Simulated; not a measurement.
# Simulated STM of Pd(111)-(2x1)-Ce surface alloy, part 3 of 4

What would an STM show on Pd(111)-(2x1)-Ce surface alloy at several biases?

Plane-wave DFT, PBE, built-in PAW (the session's first sound run).

So far, work function, upper face (eV): step 2 (relaxing the slab) 3.23; step 3 (band densities for the images) 3.27.

### 4. Another functional: hamiltonian.xc = "r2scan"

This step: plane-wave DFT, r2SCAN, built-in PAW; Tersoff-Hamann images, but for the change named below.

The geometry is kept and the functional is r2SCAN; other changes against the main runs: but for the change named below files and cutoff 420 → 500.

File input.yaml:

```yaml
crystal:
  lattice:
    - [5.5012907576, 0.0, 0.0]
    - [1.3753226894, 2.3821287749, 0.0]
    - [0.0, 0.0, 25.0776776414]
  atoms:
    - { symbol: Pd, position: [0.0, 0.0, 0.3389468563] }
    - { symbol: Pd, position: [0.5, 0.0, 0.3389468563] }
    - { symbol: Pd, position: [0.16666667, 0.33333333, 0.4285042938] }
    - { symbol: Pd, position: [0.66666667, 0.33333333, 0.4285042938] }
    - { symbol: Pd, position: [0.3362754439, 0.6616365069, 0.5228103432] }
    - { symbol: Pd, position: [0.8307186626, 0.6669940411, 0.5209819591] }
    - { symbol: Pd, position: [-0.0162452927, 0.014463016, 0.6119669302] }
    - { symbol: Ce, position: [0.4871059254, 0.0110455354, 0.6256740694] }
kpoints:
  mp_grid: { grid: [12, 24, 1] }
hamiltonian:
  xc: r2scan
scf:
  occupations: { method: fermi_dirac, width: 0.05 }
  convergence: { dr2_threshold: 1.0e-09 }
  n_extra_bands: 18
efield:
  axis: 3
  dipole_correction: true
  ramp_position: 0.97
  ramp_width: 0.06
output:
  band_densities: [{ e_range: [-0.7, 0] }, { e_range: [0, 0.7] }]
  write_potential: true
  write_density: true
  volumetric_format: npy
```

On the command line:

```console
dft run input.yaml --threads 4 --pin off --max-ram 6144MiB --backend cpu --events-out ev --progress --plain --runs-dir out
```

Numbers of over 12 decimals in the logs are rounded to 6 here.

The log of the run:

```text
[...]
Crystal: 8 atoms, lattice volume = 328.638 Å³
Basis set: ecut = 500 eV, 8229 PW (Γ), exchange–correlation on 180×96×768 points (64 copies of the dense FFT grid, shifted against one another)
Bands: 87, of which v1, the nominal top of the filled ones, is band 69 counted from 1 (68 counted from 0)
Symmetry: 1 space group operations
[...]
k-points: 146 of 288 (time reversal used)
[...]
SCF iter   1: F=—  HF=-55528.808893 eV  |F-HF|=—  |Δ(HF+E_count)|=         —  Δρ=1.31e-1  dr2=4.53e2  dr2_τ=2.83e0  ethr=3.10e-3  p=-0.000 e·Å  D=-5.68e-7 V/Å  ΔV_dip=0.00 eV  dr2_dipole=1.55e2  V_vac-E_F(+/−)=4.52/4.52 eV  ⟨swp⟩=7.4  Hψ=51046  notcnv=0  defer=45
[...]
SCF iter   9: F=—  HF=-55488.758725 eV  |F-HF|=—  |Δ(HF+E_count)|=         —  Δρ=2.48e-3  dr2=1.87e-2  dr2_τ=4.52e-4  ethr=2.52e-6  p=0.145 e·Å  D=7.98e-2 V/Å  ΔV_dip=-2.00 eV  dr2_dipole=2.53e-3  V_vac-E_F(+/−)=3.31/5.31 eV  ⟨swp⟩=2.0  Hψ=20342  notcnv=0  defer=458
[...]
iteration 9: the lowest order of the open f orbitals that was found in this iteration's bands is taken; no other order was found there
SCF iter  10: F=—  HF=-55488.746380 eV  |F-HF|=—  |Δ(HF+E_count)|=   1.23e-2  Δρ=9.41e-4  dr2=1.57e-2  dr2_τ=1.73e-4  ethr=2.52e-6  p=0.144 e·Å  D=7.93e-2 V/Å  ΔV_dip=-1.99 eV  dr2_dipole=5.67e-3  V_vac-E_F(+/−)=3.31/5.30 eV  ⟨swp⟩=2.1  Hψ=20818  notcnv=0  defer=458
[...]
SCF iter  33: F=-55488.742006 eV  HF=-55488.742006 eV  |F-HF|=3.71e-10  |Δ(HF+E_count)|=  1.09e-10  Δρ=6.09e-8  dr2=2.23e-11  dr2_τ=8.27e-13  ethr=1.00e-12  p=0.142 e·Å  D=7.83e-2 V/Å  ΔV_dip=-1.96 eV  dr2_dipole=4.17e-12  V_vac-E_F(+/−)=3.32/5.29 eV  ⟨swp⟩=3.3  Hψ=29111  notcnv=0
SCF 1 converged in 33 iterations: F = -55488.742006 eV  dr2 = 2.23e-11
[...]
SCF converged after 33 iterations
an eigenvalue changed by more than its tolerance at an iteration that met the thresholds in force, so the SCF went on 2 times: the last check found none over its tolerance
Free energy (F): -55488.742006 eV
[...]
Internal energy: -55488.627140 eV  (E = F + TS)
E sigma→0 (E₀):  -55488.684573 eV
Entropy (-TS):   -0.114866 eV (-14.358 meV/atom)
Fermi energy:    4.934668 eV
Dipole field:    D = 0.078322 V/Å  (p = 0.142245 e·Å, saw-weighted, corrected)
Work function:   Φ+ = 3.3250 eV   Φ− = 5.2891 eV
[...]
--- Band table (eV; the first three rows and the last of 146) ---
  k-point 0: bands = [... 65 lower, 4.6990, 4.7242, 4.7331, 4.9058, 4.9732, 5.0826, 5.1515, 5.2957, ... 14 higher]
  k-point 1: bands = [... 65 lower, 4.5979, 4.7213, 4.7791, 4.8523, 5.0050, 5.0162, 5.1709, 5.1909, ... 14 higher]
  k-point 2: bands = [... 65 lower, 4.4351, 4.5783, 4.7309, 4.8108, 5.0038, 5.0732, 5.1100, 5.2481, ... 14 higher]
  k-point 145: bands = [... 65 lower, 4.5329, 4.8503, 5.0176, 5.0834, 5.4496, 5.5817, 5.5962, 5.5972, ... 14 higher]
--- Band densities, each state counted as filled ---
  window                                       electrons  max residual (eV)  cut levels
  e_range: [-0.7, 0]                           10.854167             3.3e-6           0
  e_range: [0, 0.7]                            10.125000             4.9e-4           0
```

Run time: 20 min. Hardware: 4 threads of Arm Neoverse V1, shared host; peak memory 5.6 GiB; 81 min of CPU time.

Numbers from this step:

| Quantity | Value |
| --- | --- |
| energy at zero smearing | -55488.6846 eV |
| work function, upper face | 3.325 eV |
| work function, lower face | 5.289 eV |
| dipole along the normal | 0.1422 e·Å |
| decay constant at -0.7 V | 1.086 Å⁻¹ |
| decay constant at +0.7 V | 0.9875 Å⁻¹ |
| step between the vacuum levels | -1.964 eV |

Tip height over the top atom over a1 and a2. Constant current at the density 7.030e-04 e/Å^3, sample bias -0.7 V.

Ten even steps from '_' (2.48 Å) to '@' (3.17 Å):
```
@@@@@@@@%%%%##**==--..____::--++**##%%@@@@@@@@
@@@@@@@@%%%%##**++==::......--++**##%%%%@@@@@@
@@@@@@@@@@%%####**==--::..::--==**##%%%%@@@@@@
@@@@@@@@@@%%%%##**++==--::::--==++####%%@@@@@@
@@@@@@@@@@%%%%##****++==------==++**##%%%%@@@@
@@@@@@@@@@%%%%####**++++========++**##%%%%@@@@
@@@@@@@@%%%%%%####****++++====++****##%%%%@@@@
@@@@@@%%%%%%%%######****++++++++****##%%%%%%@@
@@@@%%%%%%%%%%########************####%%%%%%%%
%%%%%%%%%%%%##########************####%%%%%%%%
%%%%%%%%%%################****######%%%%%%%%%%
%%%%%%%%############################%%%%%%%%%%
%%%%%%%%####**********############%%%%%%%%%%%%
%%%%%%####**************########%%%%%%%%@@@@%%
@@%%%%####**++++++++******####%%%%%%%%@@@@@@@@
@@%%%%####**++++==++++****####%%%%%%@@@@@@@@@@
@@%%%%####**++========++****##%%%%%%@@@@@@@@@@
@@@@%%%%##**++==----====++**####%%%%@@@@@@@@@@
@@@@%%%%##**++--::::--==++****##%%%%@@@@@@@@@@
@@@@@@%%##**++--::..::--==++**##%%%%@@@@@@@@@@
@@@@@@%%##**++==::......--==**####%%@@@@@@@@@@
@@@@@@%%%%##**==::..____::==++**##%%@@@@@@@@@@
@@@@@@@@%%##**++--..____..--==**##%%%%@@@@@@@@
@@@@@@@@%%##**++==::______::==++##%%%%@@@@@@@@
```
Columns: a1 from 0 to 0.978; rows upwards: a2 from 0 to 0.958.

Tip height over the top atom over a1 and a2. Constant current at the density 4.907e-04 e/Å^3, sample bias +0.7 V.

Ten even steps from '_' (2.60 Å) to '@' (3.24 Å):
```
..::::--++**####%%%%%%%%######**++==--::::....
..::::==++**####%%%%%%%%%%####**++==--::......
..::::==++**##%%%%%%%%%%%%####**++==--::......
....::==++**##%%%%%%%%%%%%####**++==--::......
....::==++**##%%%%@@@@%%%%####**++==--....____
__..::--++**##%%@@@@@@@@%%%%##**++==::....____
__..::--++**##%%@@@@@@@@@@%%##**++==::..______
__..::--++**##%%@@@@@@@@@@%%##**++==::..______
__..::--==**##%%@@@@@@@@@@%%%%**++==::..______
____::--==**##%%@@@@@@@@@@@@%%##++==--..______
____..--==++##%%@@@@@@@@@@@@%%##**==--..______
____..--==++**%%%%@@@@@@@@@@%%##**++--::______
____..::==++**##%%@@@@@@@@@@%%##**++--::..____
____..::==++**##%%@@@@@@@@@@%%##**++--::..____
____..::==++**##%%@@@@@@@@@@%%%%**++==::..____
____..::==++**##%%%%@@@@@@@@%%%%**++==::..____
__....::==++**####%%@@@@@@@@%%%%##++==--....__
__..::--==++**####%%%%@@@@@@%%##**++==--::..__
....::--==++****##%%%%%%%%%%%%##**++==--::....
....::--==++****##%%%%%%%%%%%%##**++==--::....
....::--==++**######%%%%%%%%%%##**++==--::....
....::--==++**######%%%%%%%%####**++==--::....
..::::--==++**####%%%%%%%%######**++==--::....
..::::--==++**####%%%%%%######****++==--::....
```
Columns: a1 from 0 to 0.978; rows upwards: a2 from 0 to 0.958.

The work function comes to 3.32 eV, +0.06 eV from the first level.

### 5. Another functional: hamiltonian.xc = "lda"

This step: plane-wave DFT, LDA, built-in PAW; Tersoff-Hamann images, but for the change named below.

The geometry is kept and the functional is LDA; other changes against the main runs: but for the change named below files.

Changes to input.yaml since step 4:

```diff
@@ -17,3 +17,3 @@
 hamiltonian:
-  xc: r2scan
+  xc: lda
 scf:
```

The log of the run:

```text
[...]
Crystal: 8 atoms, lattice volume = 328.638 Å³
Basis set: ecut = 420 eV, 6409 PW (Γ)
Bands: 87, of which v1, the nominal top of the filled ones, is band 69 counted from 1 (68 counted from 0)
Symmetry: 1 space group operations
[...]
k-points: 146 of 288 (time reversal used)
[...]
SCF iter   1: F=—  HF=-54309.414544 eV  |F-HF|=—  |Δ(HF+E_count)|=         —  Δρ=1.53e-1  dr2=4.10e2  ethr=1.77e-3  p=0.179 e·Å  D=9.84e-2 V/Å  ΔV_dip=-2.47 eV  dr2_dipole=1.29e2  V_vac-E_F(+/−)=3.13/5.59 eV  ⟨swp⟩=7.6  Hψ=54299  notcnv=0  defer=126
[...]
SCF iter  25: F=-54308.083945 eV  HF=-54308.083945 eV  |F-HF|=4.37e-11  |Δ(HF+E_count)|=  1.46e-11  Δρ=9.13e-8  dr2=4.86e-11  ethr=1.00e-12  p=0.156 e·Å  D=8.60e-2 V/Å  ΔV_dip=-2.16 eV  dr2_dipole=3.04e-12  V_vac-E_F(+/−)=3.56/5.72 eV  ⟨swp⟩=2.0  Hψ=14468  notcnv=0
SCF 1 converged in 25 iterations: F = -54308.083945 eV  dr2 = 4.86e-11
[...]
SCF converged after 25 iterations
Free energy (F): -54308.083945 eV
[...]
Internal energy: -54307.949515 eV  (E = F + TS)
E sigma→0 (E₀):  -54308.016730 eV
Entropy (-TS):   -0.134430 eV (-16.804 meV/atom)
Fermi energy:    4.654125 eV
Dipole field:    D = 0.085991 V/Å  (p = 0.156174 e·Å, saw-weighted, corrected)
Work function:   Φ+ = 3.5594 eV   Φ− = 5.7159 eV
[...]
--- Band table (eV; the first three rows and the last of 146) ---
  k-point 0: bands = [... 65 lower, 4.3945, 4.4977, 4.5114, 4.6574, 4.6814, 4.7441, 4.8113, 4.9643, ... 14 higher]
  k-point 1: bands = [... 65 lower, 4.3604, 4.4942, 4.5157, 4.5481, 4.6969, 4.7399, 4.7728, 4.8998, ... 14 higher]
  k-point 2: bands = [... 65 lower, 4.1967, 4.3334, 4.5092, 4.5354, 4.7061, 4.7465, 4.7774, 4.8620, ... 14 higher]
  k-point 145: bands = [... 65 lower, 4.2897, 4.6098, 4.7350, 4.8055, 5.1678, 5.2167, 5.2511, 5.2691, ... 14 higher]
--- Band densities, each state counted as filled ---
  window                                       electrons  max residual (eV)  cut levels
  e_range: [-0.7, 0]                           11.298611             3.2e-6           0
  e_range: [0, 0.7]                            11.784722             4.8e-4           0
```

Wall time 4.9 min (4 threads); peak memory 3.9 GiB.

Numbers from this step:

* energy at zero smearing: -54308.0167 eV
* work function, upper face: 3.559 eV
* work function, lower face: 5.716 eV
* dipole along the normal: 0.1562 e·Å
* decay constant at -0.7 V: 1.093 Å⁻¹
* decay constant at +0.7 V: 0.9413 Å⁻¹
* step between the vacuum levels: -2.156 eV

Tip height over the top atom over a1 and a2. Constant current at the density 7.032e-04 e/Å^3, sample bias -0.7 V.

Ten even steps from '0' (2.56 Å) to '9' (3.15 Å):
```
99998764310024678999
99998875421124578899
99998876532223567899
99998877654334567899
99998887655444567889
99998887765545567889
99888887776655667888
88888877777666677888
88887777777777777888
88877777777777778888
88877666677777788888
88876655667778888899
98876555556778888999
98876544455678889999
99876543345677889999
99876532224567889999
99887532112457889999
99987642001356789999
99987653100245788999
99998754200135678999
```
Columns: a1 from 0 to 0.95; rows upwards: a2 from 0 to 0.95.

Tip height over the top atom over a1 and a2. Constant current at the density 8.271e-04 e/Å^3, sample bias +0.7 V.

Values in Å, 12 rows by 16 columns, each cell a mean:
```
2.63 2.70 2.80 2.92 3.04 3.11 3.17 3.19 3.19 3.16 3.10 3.02 2.90 2.79 2.69 2.63
2.62 2.70 2.80 2.92 3.05 3.12 3.18 3.20 3.19 3.16 3.10 3.02 2.89 2.77 2.67 2.61
2.61 2.69 2.80 2.92 3.05 3.13 3.19 3.21 3.21 3.17 3.10 3.02 2.89 2.76 2.66 2.60
2.59 2.67 2.79 2.92 3.05 3.14 3.19 3.22 3.22 3.18 3.12 3.02 2.89 2.76 2.64 2.58
2.58 2.66 2.78 2.91 3.04 3.13 3.19 3.23 3.23 3.19 3.13 3.03 2.89 2.76 2.64 2.57
2.57 2.65 2.76 2.89 3.03 3.13 3.19 3.23 3.23 3.20 3.14 3.05 2.91 2.77 2.65 2.57
2.57 2.64 2.75 2.88 3.02 3.11 3.18 3.22 3.23 3.20 3.15 3.06 2.92 2.79 2.66 2.58
2.58 2.65 2.75 2.88 3.01 3.10 3.17 3.21 3.22 3.20 3.15 3.06 2.93 2.80 2.68 2.59
2.60 2.66 2.76 2.88 3.01 3.09 3.16 3.20 3.21 3.19 3.14 3.06 2.94 2.81 2.69 2.61
2.62 2.67 2.77 2.88 3.01 3.09 3.15 3.19 3.20 3.18 3.13 3.06 2.94 2.81 2.70 2.63
2.63 2.69 2.78 2.89 3.01 3.09 3.15 3.18 3.19 3.17 3.12 3.05 2.93 2.81 2.70 2.63
2.63 2.70 2.79 2.91 3.02 3.10 3.16 3.18 3.19 3.16 3.11 3.03 2.92 2.80 2.70 2.63
```
Columns: a1 from 0 to 0.95; rows upwards: a2 from 0 to 0.95.

The work function comes to 3.56 eV, +0.29 eV from the first level.

[end of part 3 of 4]

[Logs are printed without paths, hosts, clocks, repeated set-up lines and the standing remarks that a program may print on its own settings, such as how far it seeks lower states.]

[Hosts, paths, dates, database ids (printed as entryN), source tags and the programs' standing remarks are cut or masked in the printed files.]
